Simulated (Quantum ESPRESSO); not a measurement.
# Carriers in Mg3PN (invented, antiperovskite type), part 5 of 6

Wanted: the gap, valleys, effective masses and constant-relaxation-time transport of Mg3PN (invented, antiperovskite type).

Quantum ESPRESSO 7.5; DFT LDA, scalar-relativistic, plane waves, PseudoDojo norm-conserving pseudopotentials.

So far, gap on the ground-state mesh (eV): step 2 (a first look on a coarse mesh) 1.27; step 3 (relaxing the structure) 1.69. The relaxed cell has a = 4.110 Å (conventional setting).

## Step 7: Effective masses

The curvature is taken from levels at small steps around each extremum, in 13 directions and at two step lengths.

Input file bands.in:

```
 &control
  verbosity = 'high'
    calculation='bands',
    prefix='x',
    outdir='./tmp',
    pseudo_dir='./pseudo',
 /
 &system
  nbnd = 31
    ibrav=0,
    nat=5,
    ntyp=3,
    ecutwfc=84.0,
    occupations='fixed',
 /
 &electrons
  diago_full_acc = .true.
  diago_thr_init = 1.0d-9
    conv_thr=1.0d-12,
    mixing_beta=0.7,
    electron_maxstep=100,
 /
ATOMIC_SPECIES
 P      30.9738  P.upf
 N      14.0070  N.upf
 Mg     24.3050  Mg.upf
CELL_PARAMETERS angstrom
     4.109549730    0.000000000    0.000000000
     0.000000000    4.109549730    0.000000000
     0.000000000    0.000000000    4.109549730
ATOMIC_POSITIONS crystal
 P      0.000000000   0.000000000   0.000000000
 N      0.500000000   0.500000000   0.500000000
 Mg     0.500000000   0.500000000   0.000000000
 Mg     0.500000000   0.000000000   0.500000000
 Mg     0.000000000   0.500000000   0.500000000
K_POINTS crystal
 212
   0.000000000  0.000000000  0.000000000 1
   0.005232441  0.000000000  0.000000000 1
   0.000000000  0.005232441  0.000000000 1
   0.000000000  0.000000000  0.005232441 1
   0.003699895  0.003699895  0.000000000 1
   0.003699895 -0.003699895  0.000000000 1
   0.003699895  0.000000000  0.003699895 1
   0.003699895  0.000000000 -0.003699895 1
      [... 204 more points cut here ...]
```

On the command line:

```bash
> OMP_NUM_THREADS=1 mpirun -n 4 pw.x -nk 4 -in bands.in > bands.out
```

The program printed:

```text
[banner, memory and clock lines left out]
Program PWSCF v.7.5

     Atomic positions and unit cell read from directory:
     ./tmp/x.save/

     Message from routine setup:
     using ibrav=0 with symmetry is DISCOURAGED, use correct ibrav instead

     G-vector sticks info

     bravais-lattice index     =            0
     lattice parameter (alat)  =       7.7659  a.u.
     unit-cell volume          =     468.3595 (a.u.)^3
     number of atoms/cell      =            5
     number of atomic types    =            3
     number of electrons       =        40.00
     number of Kohn-Sham states=           31
     kinetic-energy cutoff     =      84.0000  Ry
     charge density cutoff     =     336.0000  Ry
     Exchange-correlation= SLA  PW   NOGX NOGC
                           (   1   4   0   0   0   0   0)

     celldm(1)=   7.765923  celldm(2)=   0.000000  celldm(3)=   0.000000
     celldm(4)=   0.000000  celldm(5)=   0.000000  celldm(6)=   0.000000

     crystal axes: (cart. coord. in units of alat)
               a(1) = (   1.000000   0.000000   0.000000 )
               a(2) = (   0.000000   1.000000   0.000000 )
               a(3) = (   0.000000   0.000000   1.000000 )

     reciprocal axes: (cart. coord. in units 2 pi/alat)
               b(1) = (  1.000000  0.000000  0.000000 )
               b(2) = (  0.000000  1.000000  0.000000 )
               b(3) = (  0.000000  0.000000  1.000000 )

     PseudoPot. # 1 for P  read from file:
     ./pseudo/P.upf
     Pseudo is Norm-conserving + core correction, Zval =  5.0
     Using radial grid of 1298 points,  6 beta functions with:
                l(1) =   0
                l(2) =   0
                l(3) =   1
                l(4) =   1
                l(5) =   2
                l(6) =   2

     PseudoPot. # 2 for N  read from file:
     ./pseudo/N.upf
     Pseudo is Norm-conserving + core correction, Zval =  5.0
     Using radial grid of 1058 points,  4 beta functions with:
                l(1) =   0
                l(2) =   0
                l(3) =   1
                l(4) =   1

     PseudoPot. # 3 for Mg read from file:
     ./pseudo/Mg.upf
     Pseudo is Norm-conserving, Zval = 10.0
     Using radial grid of 1510 points,  4 beta functions with:
                l(1) =   0
                l(2) =   0
                l(3) =   1
                l(4) =   1

     atomic species   valence    mass     pseudopotential
     P                 5.00    30.97380     P ( 1.00)
     N                 5.00    14.00700     N ( 1.00)
     Mg               10.00    24.30500     Mg( 1.00)

     48 Sym. Ops., with inversion, found

   Cartesian axes

     site n.     atom                  positions (alat units)
         1        P      tau(   1) = (   0.0000000   0.0000000   0.0000000  )
         2        N      tau(   2) = (   0.5000000   0.5000000   0.5000000  )
         3        Mg     tau(   3) = (   0.5000000   0.5000000   0.0000000  )
         4        Mg     tau(   4) = (   0.5000000   0.0000000   0.5000000  )
         5        Mg     tau(   5) = (   0.0000000   0.5000000   0.5000000  )

   Crystallographic axes

     site n.     atom                  positions (cryst. coord.)
         1        P      tau(   1) = (  0.0000000  0.0000000  0.0000000  )
         2        N      tau(   2) = (  0.5000000  0.5000000  0.5000000  )
         3        Mg     tau(   3) = (  0.5000000  0.5000000  0.0000000  )
         4        Mg     tau(   4) = (  0.5000000  0.0000000  0.5000000  )
         5        Mg     tau(   5) = (  0.0000000  0.5000000  0.5000000  )

     number of k points=   212
                       cart. coord. in units 2pi/alat
        k(    1) = (   0.0000000   0.0000000   0.0000000), wk =   0.0094340
        k(    2) = (   0.0052324   0.0000000   0.0000000), wk =   0.0094340
        k(    3) = (   0.0000000   0.0052324   0.0000000), wk =   0.0094340
        k(    4) = (   0.0000000   0.0000000   0.0052324), wk =   0.0094340
        k(    5) = (   0.0036999   0.0036999   0.0000000), wk =   0.0094340
        k(    6) = (   0.0036999  -0.0036999   0.0000000), wk =   0.0094340
        [...]

                       cryst. coord.
        k(    1) = (   0.0000000   0.0000000   0.0000000), wk =   0.0094340
        k(    2) = (   0.0052324   0.0000000   0.0000000), wk =   0.0094340
        k(    3) = (   0.0000000   0.0052324   0.0000000), wk =   0.0094340
        k(    4) = (   0.0000000   0.0000000   0.0052324), wk =   0.0094340
        k(    5) = (   0.0036999   0.0036999   0.0000000), wk =   0.0094340
        k(    6) = (   0.0036999  -0.0036999   0.0000000), wk =   0.0094340
        [...]

     Dense  grid:    48693 G-vectors     FFT dimensions: (  45,  45,  45)

     Dynamical RAM for                 wfc:       2.88 MB

     Dynamical RAM for     wfc (w. buffer):       2.88 MB

     Dynamical RAM for           str. fact:       2.23 MB

     Dynamical RAM for           local pot:       0.00 MB

     Dynamical RAM for          nlocal pot:       4.65 MB

     Dynamical RAM for                qrad:       4.41 MB

     Dynamical RAM for          rho,v,vnew:       4.31 MB

     Dynamical RAM for           G-vectors:       3.16 MB

     Dynamical RAM for          h,s,v(r/c):       0.18 MB

     Dynamical RAM for          <psi|beta>:       0.02 MB

     Dynamical RAM for                 psi:       5.76 MB

     Dynamical RAM for                hpsi:       5.76 MB

     Dynamical RAM for      wfcinit/wfcrot:       5.78 MB

     The potential is recalculated from file :
     ./tmp/x.save/charge-density

     Starting wfcs are   23 randomized atomic wfcs +    8 random wfcs

     Band Structure Calculation
     Davidson diagonalization with overlap

     Computing kpt #:     1  of    53 on this pool

     Computing kpt #:     2  of    53 on this pool

     Computing kpt #:     3  of    53 on this pool

     Computing kpt #:     4  of    53 on this pool

     Computing kpt #:     5  of    53 on this pool

     Computing kpt #:     6  of    53 on this pool

     Computing kpt #:     7  of    53 on this pool

     Computing kpt #:     8  of    53 on this pool

     Computing kpt #:     9  of    53 on this pool

     Computing kpt #:    10  of    53 on this pool

     Computing kpt #:    11  of    53 on this pool

     Computing kpt #:    12  of    53 on this pool

     Computing kpt #:    13  of    53 on this pool

     Computing kpt #:    14  of    53 on this pool

     Computing kpt #:    15  of    53 on this pool

     Computing kpt #:    16  of    53 on this pool

[...]
Computing kpt #:    46  of    53 on this pool

     Computing kpt #:    47  of    53 on this pool

     Computing kpt #:    48  of    53 on this pool

     Computing kpt #:    49  of    53 on this pool

     Computing kpt #:    50  of    53 on this pool

     Computing kpt #:    51  of    53 on this pool

     Computing kpt #:    52  of    53 on this pool

     Computing kpt #:    53  of    53 on this pool

     ethr =  1.00E-09,  avg # of iterations = 33.9

     End of band structure calculation

          k = 0.0000 0.0000 0.0000 (  6043 PWs)   bands (ev):

   -66.0964 -66.0839 -66.0839 -33.5946 -33.5946 -33.5946 -33.5773 -33.5773
   -33.5773 -33.4364 -33.4364 -33.4364  -5.6994  -1.4175   4.5761   4.5761
     4.5761   8.1748   8.1748   8.1748   9.8687   9.8687  10.3116  15.0782
    15.0782  15.0782  17.7252  17.7252  17.7252  18.4413  18.4413

          k = 0.0052 0.0000 0.0000 (  6043 PWs)   bands (ev):

   -66.0964 -66.0839 -66.0839 -33.5946 -33.5946 -33.5946 -33.5773 -33.5773
   -33.5773 -33.4364 -33.4364 -33.4364  -5.6993  -1.4175   4.5758   4.5762
     4.5762   8.1726   8.1746   8.1746   9.8689   9.8703  10.3132  15.0774
    15.0774  15.0785  17.7233  17.7267  17.7267  18.4405  18.4405

          k = 0.0000 0.0052 0.0000 (  6043 PWs)   bands (ev):

   -66.0964 -66.0839 -66.0839 -33.5946 -33.5946 -33.5946 -33.5773 -33.5773
   -33.5773 -33.4364 -33.4364 -33.4364  -5.6993  -1.4175   4.5758   4.5762
     4.5762   8.1726   8.1746   8.1746   9.8689   9.8703  10.3132  15.0774
    15.0774  15.0785  17.7233  17.7267  17.7267  18.4405  18.4405

          k = 0.0000 0.0000 0.0052 (  6043 PWs)   bands (ev):

   -66.0964 -66.0839 -66.0839 -33.5946 -33.5946 -33.5946 -33.5773 -33.5773
   -33.5773 -33.4364 -33.4364 -33.4364  -5.6993  -1.4175   4.5758   4.5762
     4.5762   8.1726   8.1746   8.1746   9.8689   9.8703  10.3132  15.0774
    15.0774  15.0785  17.7233  17.7267  17.7267  18.4405  18.4405

     [... levels at further points cut ...]
          k = 0.0302-0.5302-0.5302 (  6106 PWs)   bands (ev):

   -66.0886 -66.0880 -66.0875 -33.6096 -33.5853 -33.5853 -33.5802 -33.5801
   -33.5566 -33.4788 -33.4428 -33.4118  -5.1106  -0.9062   2.7174   2.7491
     5.3643   7.1702   7.2302   7.6703  10.0814  10.8924  12.3176  12.3547
    16.7276  16.7803  17.4475  17.5439  19.3979  19.7241  19.8681

     XML data file, pseudopotentials, collected wavefunctions
```

It took 80 s on 4 MPI ranks of Arm Neoverse V1, shared host; peak memory 0.08 GiB; 5.3 min of CPU time.

This step gave:

```yaml
gap: 1.694 eV
least_direct_gap_at_the_extrema: 1.694 eV
```

Principal masses from central differences at 0.008 and 0.03 1/Å; none where several bands meet, where no mass tensor could be fitted or where the gap at the point is too small for a parabola; 0.04 and 0.08 1/Å away from Γ, extrapolated to zero step, since the plane-wave count jumps with k. Band extrema:

```csv
band,point,k1,k2,k3,valleys in the zone,degeneracy,E - E_VBM (eV),direct gap there (eV),m1 (m_e),m2 (m_e),m3 (m_e),DOS mass of one valley (m_e),conductivity mass (m_e),non-parabolicity (1/eV)
conduction,Γ,0,0,0,1,2,1.694,1.694,-,-,-,-,-,-
conduction,M,0,-0.5,-0.5,3,1,1.824,2.268,0.256,0.256,0.351,0.284,0.281,-
valence,Γ,0,0,0,1,3,0,1.694,-,-,-,-,-,-
valence,M,0,-0.5,-0.5,3,1,-0.4439,2.268,0.15,1.26,1.26,0.621,0.363,-
```

Cartesian directions of the cell. Directional masses, by row:

| band | point | branch from the edge | offset from the edge (eV) | m along 100 (m_e) | m along 010 (m_e) | m along 001 (m_e) | m along 110 (m_e) | m along 101 (m_e) | m along 011 (m_e) | m along 111 (m_e) |
| --- | --- | --- | --- | --- | --- | --- | --- | --- | --- | --- |
| conduction | Γ | 1 | 0 | 1.23 | 1.23 | 1.23 | 0.442 | 0.442 | 0.442 | 0.269 |
| conduction | Γ | 2 | 0 | 0.151 | 0.151 | 0.151 | 0.194 | 0.194 | 0.194 | 0.269 |
| conduction | M | 1 | 0 | 0.351 | 0.256 | 0.256 | 0.296 | 0.296 | 0.256 | 0.282 |
| valence | Γ | 1 | 0 | 1.1 | 1.1 | 1.1 | 1.1 | 1.1 | 1.1 | 0.569 |
| valence | Γ | 2 | 0 | 1.1 | 1.1 | 1.1 | 0.458 | 0.458 | 0.458 | 0.569 |
| valence | Γ | 3 | 0 | 0.113 | 0.113 | 0.113 | 0.132 | 0.132 | 0.132 | 0.14 |
| valence | M | 1 | 0 | 0.15 | 1.26 | 1.26 | 0.267 | 0.267 | 1.26 | 0.364 |

The band alignment (eV, zero at the valence-band maximum):

```csv
,energy (eV)
conduction Γ,1.69
conduction Γ,1.69
conduction M,1.82
valence Γ,0.00
valence Γ,0.00
valence Γ,0.00
valence M,-0.44
```

The refined gap is 1.694 eV, within a few meV of the value on the ground-state mesh. The valence top is threefold here, which spin–orbit coupling would split.

[end of part 5 of 6]

[Launcher and loader lines and one remark on files are left out of these logs.]

[Logs are printed without paths, hosts, clocks, repeated set-up lines and the standing remarks that a program may print on its own settings, such as how far it seeks lower states.]

[Hosts, paths, dates, database ids (printed as entryN), source tags and the programs' standing remarks are cut or masked in the printed files.]
